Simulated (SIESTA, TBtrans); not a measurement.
# 8 layers of Ni in Cu(100), on the host's in-plane sites (relaxed at zero bias, lead layers held): electron transport

Which level of theory is enough for the transmission of 8 layers of Ni in Cu(100), on the host's in-plane sites (relaxed at zero bias, lead layers held)? The current runs along the third cell vector; the first and last atoms are layers of the leads.

Main program and level: SIESTA 5.4.2 and TBtrans 5.4.2; PBE, numerical atomic orbitals (DZP), PseudoDojo norm-conserving files converted to PSML; other levels are named step by step, in the first sound run; inputs show where later runs differ.

In doubt: a PseudoDojo file used here is known to give poor structures and forces, which bears on pressures, cells, forces and phonons.

## 1. Starting point

The cell holds 20 atoms: 12 Cu and 8 Ni. Its edges and angles: a = 2.574 Å, b = 2.574 Å, c = 35.007 Å, α = 90.0°, β = 90.0°, γ = 90.0°. Regions: left electrode layer, 4 atoms (4 Cu); scattering region, 12 atoms (4 Cu and 8 Ni); right electrode layer, 4 atoms (4 Cu). The structure's axis is c.

## 2. Relaxation with the leads held

Contact distances set the coupling to the leads, so they are relaxed before any transport step; the lead layers are held so that they stay copies of the electrode cell.

RELAX.fdf

```
SystemLabel RELAX
NumberOfAtoms 20
NumberOfSpecies 2
%block ChemicalSpeciesLabel
  1 29 Cu
  2 28 Ni
%endblock ChemicalSpeciesLabel
LatticeConstant 1.0 Ang
%block LatticeVectors
  2.573869 0.000000 0.000000
  0.000000 2.573869 0.000000
  0.000000 0.000000 35.006951
%endblock LatticeVectors
AtomicCoordinatesFormat Ang
%block AtomicCoordinatesAndAtomicSpecies
  0.000000 0.000000 0.910000 1
  1.286934 1.286934 2.730000 1
  0.000000 0.000000 4.550000 1
  1.286934 1.286934 6.370000 1
  0.000000 0.000000 8.190000 1
  1.286934 1.286934 10.010000 1
  0.000000 0.000000 11.742934 2
  1.286934 1.286934 13.388803 2
  0.000000 0.000000 15.034672 2
  1.286934 1.286934 16.680541 2
  0.000000 0.000000 18.326410 2
  1.286934 1.286934 19.972279 2
  0.000000 0.000000 21.618148 2
  1.286934 1.286934 23.264016 2
  0.000000 0.000000 24.996951 1
  1.286934 1.286934 26.816951 1
  0.000000 0.000000 28.636951 1
  1.286934 1.286934 30.456951 1
  0.000000 0.000000 32.276951 1
  1.286934 1.286934 34.096951 1
%endblock AtomicCoordinatesAndAtomicSpecies
%block DM.InitSpin
  7 0.70
  8 0.70
  9 0.70
  10 0.70
  11 0.70
  12 0.70
  13 0.70
  14 0.70
%endblock DM.InitSpin
XC.Functional GGA
XC.Authors PBE
PAO.BasisSize DZP
PAO.EnergyShift 0.01 Ry
PAO.SplitNorm 0.15
Mesh.Cutoff 200 Ry
ElectronicTemperature 1200 K
Spin polarized
MaxSCFIterations 100
SCF.MustConverge false
SCF.DM.Tolerance 0.001
SCF.H.Tolerance 0.01 eV
SCF.Mixer.Method Pulay
SCF.Mixer.Weight 0.1
SCF.Mixer.History 8
WriteMullikenPop 1
%block kgrid.MonkhorstPack
  4 0 0 0.0
  0 4 0 0.0
  0 0 1 0.0
%endblock kgrid.MonkhorstPack
Diag.ParallelOverK true
MD.TypeOfRun Broyden
MD.Steps 14
MD.MaxForceTol 0.1 eV/Ang
MD.MaxDispl 0.15 Ang
Geometry.Must.Converge false
WriteForces true
WriteMDXmol true
%block Geometry.Constraints
  atom [1 -- 4]
  atom [17 -- 20]
%endblock Geometry.Constraints
```

Command:

```console
> OMP_NUM_THREADS=1 mpirun -n 4 siesta RELAX.fdf > relax.out
```

The program printed:

```text
[set-up: chosen lines alone; mixer, timer, moment and ruler lines and repeats of a warning are left out throughout]
                           *  WELCOME TO SIESTA  *
reinit: Reading from file RELAX.fdf
reinit: System Label: RELAX
Semicore shell(s) with  8 electrons included in the valence for Cu
Semicore shell(s) with  8 electrons included in the valence for Ni
%block PAO.Basis                 # Define Basis set
# WARNING: This information might be incomplete!
Cu                    5                    # Species label, number of l-shells
 n=3   0   1                         # n, l, Nzeta
   2.152
   1.000
 n=4   0   2                         # n, l, Nzeta
   6.292      4.520
   1.000      1.000
 n=3   1   1                         # n, l, Nzeta
   2.384
   1.000
 n=4   1   1                         # n, l, Nzeta
   6.292
   1.000
 n=3   2   2                         # n, l, Nzeta
   4.057      2.474
   1.000      1.000
Ni                    5                    # Species label, number of l-shells
 n=3   0   1                         # n, l, Nzeta
   2.208
   1.000
 n=4   0   2                         # n, l, Nzeta
   6.167      4.453
   1.000      1.000
 n=3   1   1                         # n, l, Nzeta
   2.442
   1.000
 n=4   1   1                         # n, l, Nzeta
   6.167
   1.000
 n=3   2   2                         # n, l, Nzeta
   3.774      2.322
   1.000      1.000
%endblock PAO.Basis
siesta: System type = bulk
initatomlists: Number of atoms, orbitals, and projectors:     20   380   360
redata: Spin configuration                          = collinear
redata: Mesh Cutoff                                 =   200.0000 Ry
redata: Max. number of SCF Iter                     =      100
Total number of electrons:   372.000000
siesta: k-grid: Number of k-points = 11
  [ 1 -- 4 ]
  [ 17 -- 20 ]
                        Begin Broyden opt. move =      0
Attempting to read DM from file... Failed...
InitMesh: MESH = 24 x 24 x 300 = 172800
InitMesh: Mesh cutoff (required, used) =   200.000   202.972 Ry
[...]
iscf     Eharris(eV)        E_KS(eV)     FreeEng(eV)     dDmax    Ef(eV) dHmax(eV)
   scf:    1   -69606.076656   -88833.986838   -88835.152904  1.232166  3.117211961.509547
   scf:    2  3041239.067132   888543.121842   888543.037842673.792338 -2.549738**********
   scf:    3  -339778.171216   -45912.526651   -45912.784382673.600225  5.934759**********
   scf:    4  -102266.057236   -88464.945070   -88465.557104  3.659550  3.048727852.140930
   scf:    5   -96069.451213   -94212.514852   -94213.182080  0.886572  0.948353752.136409
   scf:    6   -84969.234155   -95947.495345   -95948.473451  0.645889 -0.434983520.947357
   scf:    7   -90691.567092   -93682.350875   -93683.218983  0.212980 -1.418464693.027172
   scf:    8   -95071.645362   -94399.737815   -94400.606025  0.033502 -1.514295643.746334
   scf:    9   -93450.961742   -93932.407470   -93933.281868  0.015920 -1.453699674.363595
   scf:   10   -78893.332615   -94559.698552   -94560.418637  0.556216 -0.087155614.342177
   scf:   11   -96184.140865   -97847.492473   -97848.138674  0.485847 -1.449387226.843928
   scf:   12   -98302.836262   -98322.711926   -98323.333008  0.277900 -1.247418 76.044027
[... 83 or more further cycles, with the geometry moves between them ...]
   scf:    7   -98415.196717   -98415.193777   -98415.745808  0.001006 -1.935275  0.348835
   scf:    8   -98415.194433   -98415.194234   -98415.746340  0.000233 -1.935079  0.248710
   scf:    9   -98415.194469   -98415.194404   -98415.746526  0.000151 -1.935028  0.183853
   scf:   10   -98415.194630   -98415.194618   -98415.746780  0.000145 -1.934817  0.056777
   scf:   11   -98415.194677   -98415.194672   -98415.746832  0.000118 -1.934836  0.022958
   scf:   12   -98415.194713   -98415.194703   -98415.746844  0.000138 -1.934813  0.026411
   scf:   13   -98415.194683   -98415.194702   -98415.746849  0.000083 -1.934835  0.018609
   scf:   14   -98415.194682   -98415.194699   -98415.746849  0.000076 -1.934829  0.018059
   scf:   15   -98415.194675   -98415.194692   -98415.746848  0.000068 -1.934810  0.019394
   scf:   16   -98415.194763   -98415.194733   -98415.746854  0.000065 -1.934810  0.012429
   scf:   17   -98415.194740   -98415.194736   -98415.746854  0.000013 -1.934811  0.012394
   scf:   18   -98415.194750   -98415.194744   -98415.746854  0.000044 -1.934818  0.004154
SCF Convergence by DM+H criterion
max |DM_out - DM_in|         :     0.0000439980
max |H_out - H_in|      (eV) :     0.0041535646
SCF cycle converged after 18 iterations
[...]
siesta: E_KS(eV) =           -98415.1947
[...]
Max    0.096980    constrained
[...]
outcoor: Relaxed atomic coordinates (Ang):
[...]
siesta: Final energy (eV):
siesta:  Band Struct. =  -13775.268005
siesta:       Kinetic =   45633.924605
siesta:       Hartree =   29384.137943
siesta:         Edftu =       0.000000
siesta:       Eso     =       0.000000
siesta:    Ext. field =       0.000000
siesta:         Exch. =  -11653.486314
siesta:         Corr. =    -624.319430
siesta:     Bulk bias =       0.000000
siesta:   Exch.-corr. =  -12277.805744
siesta:  Ion-electron = -105471.572723
siesta:       Ion-ion =  -55683.878825
siesta:       Ekinion =       0.000000
siesta: D3 dispersion =       0.000000
siesta:         Total =  -98415.194744
siesta:         Fermi =      -1.934818
[...]
WARNING: BASIS_ENTHALPY and BASIS_HARRIS_ENTHALPY files are deprecated. They will be removed in future releases.
[...]
Mulliken Atomic Populations:
Atom #   charge [q] valence [e]      Sz [e]  Species
     1     0.000060   18.999940    0.001306  Cu
     2    -0.000171   19.000171    0.001687  Cu
     3    -0.000135   19.000135    0.001071  Cu
     4     0.000907   18.999093   -0.001307  Cu
     5     0.015865   18.984135   -0.005891  Cu
     6    -0.160631   19.160631   -0.026940  Cu
     7     0.157620   17.842380    0.418896  Ni
     8    -0.015469   18.015469    0.563125  Ni
     9     0.003228   17.996772    0.615838  Ni
    10    -0.001344   18.001344    0.582932  Ni
    11    -0.001191   18.001191    0.583008  Ni
    12     0.003307   17.996693    0.615854  Ni
    13    -0.015547   18.015547    0.562911  Ni
    14     0.157591   17.842409    0.418834  Ni
    15    -0.160620   19.160620   -0.026931  Cu
    16     0.015874   18.984126   -0.005889  Cu
    17     0.000911   18.999089   -0.001306  Cu
    18    -0.000139   19.000139    0.001072  Cu
    19    -0.000174   19.000174    0.001687  Cu
    20     0.000058   18.999942    0.001306  Cu
-------------------------------------------
 Total     0.000000                4.301260
[...]
Job completed
Job completed
```

Elapsed: 3.5 min, on 4 MPI ranks of Arm Neoverse V1, shared host; peak memory 0.92 GiB.

The steps of the relaxation:

| step | energy less that of the first step (eV) |
| --- | --- |
| 1 | 0.0000 |
| 2 | -0.0021 |
| 3 | -0.0104 |

The atoms that moved most (Å):

| atom | dx | dy | dz | length |
| --- | --- | --- | --- | --- |
| Cu6 | 0.000 | 0.000 | -0.021 | 0.021 |
| Cu15 | 0.000 | 0.000 | 0.021 | 0.021 |
| Cu16 | 0.000 | 0.000 | -0.008 | 0.008 |
| Cu5 | 0.000 | 0.000 | 0.008 | 0.008 |
| Ni8 | 0.000 | 0.000 | -0.008 | 0.008 |
| Ni13 | 0.000 | 0.000 | 0.008 | 0.008 |
| Ni7 | 0.000 | 0.000 | -0.005 | 0.005 |
| Ni14 | 0.000 | 0.000 | 0.005 | 0.005 |

The relaxed structure:

```xyz
20
Lattice="2.5739 0.0000 0.0000 0.0000 2.5739 0.0000 0.0000 0.0000 35.0070" Properties=species:S:1:pos:R:3 pbc="T T T"
Cu    0.0000    0.0000    0.9100
Cu    1.2869    1.2869    2.7300
Cu    0.0000    0.0000    4.5500
Cu    1.2869    1.2869    6.3700
Cu    0.0000    0.0000    8.1979
Cu    1.2869    1.2869    9.9886
Ni    0.0000    0.0000   11.7376
Ni    1.2869    1.2869   13.3810
Ni    0.0000    0.0000   15.0333
Ni    1.2869    1.2869   16.6767
Ni    0.0000    0.0000   18.3304
Ni    1.2869    1.2869   19.9737
Ni    0.0000    0.0000   21.6259
Ni    1.2869    1.2869   23.2693
Cu    0.0000    0.0000   25.0184
Cu    1.2869    1.2869   26.8091
Cu    0.0000    0.0000   28.6370
Cu    1.2869    1.2869   30.4570
Cu    0.0000    0.0000   32.2770
Cu    1.2869    1.2869   34.0970
```

Numbers from this step:

```yaml
free_energy: -98415.7469 eV
fermi_energy: -1.935 eV
orbitals: 380
largest_force_component_on_a_free_atom: 0.09698 eV/Å
geometry_steps: 4
```

Mulliken moment by atom:

| atom | Mulliken moment (μB) |
| --- | --- |
| Cu1 | 0.002 |
| Cu2 | 0.002 |
| Cu3 | 0.001 |
| Cu4 | -0.001 |
| Cu5 | -0.006 |
| Cu6 | -0.027 |
| Ni7 | 0.419 |
| Ni8 | 0.563 |
| Ni9 | 0.616 |
| Ni10 | 0.583 |
| Ni11 | 0.583 |
| Ni12 | 0.616 |
| Ni13 | 0.563 |
| Ni14 | 0.419 |
| Cu15 | -0.027 |
| Cu16 | -0.006 |
| Cu17 | -0.001 |
| Cu18 | 0.001 |
| Cu19 | 0.002 |
| Cu20 | 0.002 |

The path lists 3 of the run's 4 geometries; the energy of the last one is missing from the table. From the first geometry to the last the energy changes by -0.00894 eV.

## 3. One principal layer of the lead

This step: PBE, numerical atomic orbitals (DZP), PseudoDojo norm-conserving files converted to PSML; periodic bulk run (SIESTA 5.4.2).

System of this step: principal layer of the lead. The cell holds 4 atoms: 4 Cu. Its edges and angles: a = 2.574 Å, b = 2.574 Å, c = 7.280 Å, α = 90.0°, β = 90.0°, γ = 90.0°. The structure's axis is c.

The half-infinite leads enter through self-energies, which come from the Hamiltonian of one bulk principal layer. This run also gives the lead's Fermi level, to which the junction is matched.

ELEC.fdf

```
SystemLabel ELEC
NumberOfAtoms 4
NumberOfSpecies 2
%block ChemicalSpeciesLabel
  1 29 Cu
  2 28 Ni
%endblock ChemicalSpeciesLabel
LatticeConstant 1.0 Ang
%block LatticeVectors
  2.573869 0.000000 0.000000
  0.000000 2.573869 0.000000
  0.000000 0.000000 7.280000
%endblock LatticeVectors
AtomicCoordinatesFormat Ang
%block AtomicCoordinatesAndAtomicSpecies
  0.000000 0.000000 0.910000 1
  1.286934 1.286934 2.730000 1
  0.000000 0.000000 4.550000 1
  1.286934 1.286934 6.370000 1
%endblock AtomicCoordinatesAndAtomicSpecies
%block DM.InitSpin
%endblock DM.InitSpin
XC.Functional GGA
XC.Authors PBE
PAO.BasisSize DZP
PAO.EnergyShift 0.01 Ry
PAO.SplitNorm 0.15
Mesh.Cutoff 300 Ry
ElectronicTemperature 300 K
Spin polarized
MaxSCFIterations 200
SCF.MustConverge true
SCF.DM.Tolerance 0.0001
SCF.H.Tolerance 0.001 eV
SCF.Mixer.Method Pulay
SCF.Mixer.Weight 0.05
SCF.Mixer.History 10
WriteMullikenPop 1
%block kgrid.MonkhorstPack
  10 0 0 0.0
  0 10 0 0.0
  0 0 14 0.0
%endblock kgrid.MonkhorstPack
Diag.ParallelOverK true
TS.HS.Save true
TS.DE.Save true
```

Command:

```console
> OMP_NUM_THREADS=1 mpirun -n 4 siesta ELEC.fdf > periodic.lead.out
```

The program printed:

```text
[set-up: chosen lines alone; mixer, timer, moment and ruler lines and repeats of a warning are left out throughout]
                           *  WELCOME TO SIESTA  *
reinit: Reading from file ELEC.fdf
*** WARNING:  FDF module: fdf_read: block DM.InitSpin is empty...
reinit: System Label: ELEC
Semicore shell(s) with  8 electrons included in the valence for Cu
Semicore shell(s) with  8 electrons included in the valence for Ni
%block PAO.Basis                 # Define Basis set
# WARNING: This information might be incomplete!
Cu                    5                    # Species label, number of l-shells
 n=3   0   1                         # n, l, Nzeta
   2.152
   1.000
 n=4   0   2                         # n, l, Nzeta
   6.292      4.520
   1.000      1.000
 n=3   1   1                         # n, l, Nzeta
   2.384
   1.000
 n=4   1   1                         # n, l, Nzeta
   6.292
   1.000
 n=3   2   2                         # n, l, Nzeta
   4.057      2.474
   1.000      1.000
Ni                    5                    # Species label, number of l-shells
 n=3   0   1                         # n, l, Nzeta
   2.208
   1.000
 n=4   0   2                         # n, l, Nzeta
   6.167      4.453
   1.000      1.000
 n=3   1   1                         # n, l, Nzeta
   2.442
   1.000
 n=4   1   1                         # n, l, Nzeta
   6.167
   1.000
 n=3   2   2                         # n, l, Nzeta
   3.774      2.322
   1.000      1.000
%endblock PAO.Basis
siesta: System type = bulk
initatomlists: Number of atoms, orbitals, and projectors:      4    76    72
redata: Spin configuration                          = collinear
redata: Mesh Cutoff                                 =   300.0000 Ry
redata: Max. number of SCF Iter                     =      200
Total number of electrons:    76.000000
siesta: k-grid: Number of k-points = 760
Attempting to read DM from file... Failed...
InitMesh: MESH = 30 x 30 x 80 = 72000
InitMesh: Mesh cutoff (required, used) =   300.000   333.748 Ry
[...]
iscf     Eharris(eV)        E_KS(eV)     FreeEng(eV)     dDmax    Ef(eV) dHmax(eV)
   scf:    1   -20458.985975   -20577.881684   -20577.889031  0.927116  3.746215 26.729476
   scf:    2   -20609.999254   -20594.457319   -20594.463731  0.179777  2.907721 22.420619
   scf:    3   -20644.184791   -20633.299508   -20633.303288  0.623145 -0.864593  0.222899
   scf:    4   -20633.321980   -20633.315168   -20633.318667  0.010739 -0.843654  0.258541
   scf:    5   -20633.312623   -20633.315397   -20633.318453  0.031576 -1.021908  0.202466
   scf:    6   -20633.315835   -20633.317989   -20633.321315  0.011769 -1.014779  0.039898
   scf:    7   -20633.319214   -20633.318678   -20633.321918  0.006318 -1.051118  0.033907
mix: Pulay -- inversion failed, > SVD [rank/size] 4 / 6
   scf:    8   -20633.318842   -20633.318786   -20633.322004  0.000553 -1.045868  0.001051
   scf:    9   -20633.318790   -20633.318788   -20633.322004  0.000086 -1.046088  0.000132
SCF Convergence by DM+H criterion
max |DM_out - DM_in|         :     0.0000864785
max |H_out - H_in|      (eV) :     0.0001318020
SCF cycle converged after 9 iterations
[...]
siesta: E_KS(eV) =           -20633.3188
[...]
Max    0.000013    constrained
[...]
siesta: Final energy (eV):
siesta:  Band Struct. =   -2792.903386
siesta:       Kinetic =    9460.153674
siesta:       Hartree =    6201.594819
siesta:         Edftu =       0.000000
siesta:       Eso     =       0.000000
siesta:    Ext. field =       0.000000
siesta:         Exch. =   -2409.182096
siesta:         Corr. =    -127.742722
siesta:     Bulk bias =       0.000000
siesta:   Exch.-corr. =   -2536.924819
siesta:  Ion-electron =  -22032.941791
siesta:       Ion-ion =  -11725.200672
siesta:       Ekinion =       0.000000
siesta: D3 dispersion =       0.000000
siesta:         Total =  -20633.318788
siesta:         Fermi =      -1.046088
[...]
WARNING: BASIS_ENTHALPY and BASIS_HARRIS_ENTHALPY files are deprecated. They will be removed in future releases.
[...]
Mulliken Atomic Populations:
Atom #   charge [q] valence [e]      Sz [e]  Species
     1    -0.000001   19.000001    0.000000  Cu
     2     0.000001   18.999999    0.000000  Cu
     3    -0.000001   19.000001    0.000000  Cu
     4     0.000001   18.999999    0.000000  Cu
-------------------------------------------
 Total    -0.000000                0.000000
[...]
Job completed
Job completed
```

It took 23 s on 4 MPI ranks; peak memory 0.72 GiB.

This step gave:

```yaml
free_energy: -20633.3220 eV
fermi_energy: -1.046 eV
orbitals: 76
largest_coupling_past_the_next_principal_layer: 0 eV
```

The Mulliken moment vanishes on all atoms.

SIESTA lists orbital radii in bohr. The longest on the lead's atoms, 6.29 bohr, is 3.33 Å, so two such orbitals overlap up to 6.66 Å; the nearest atoms of layers two apart are 9.28 Å apart. The projectors of the pseudopotentials let the Hamiltonian reach a little farther than the overlap.

A principal layer may touch only the next one. The stored Hamiltonian has no element past the next layer.

[end of part 1 of 4]

[Logs are printed without paths, hosts, clocks, repeated set-up lines and the standing remarks that a program may print on its own settings, such as how far it seeks lower states.]

[Hosts, paths, dates, database ids (printed as entryN), source tags and the programs' standing remarks are cut or masked in the printed files.]

[The hand estimate by Mott's formula is printed only where it lies within 25 % of the full integral.]
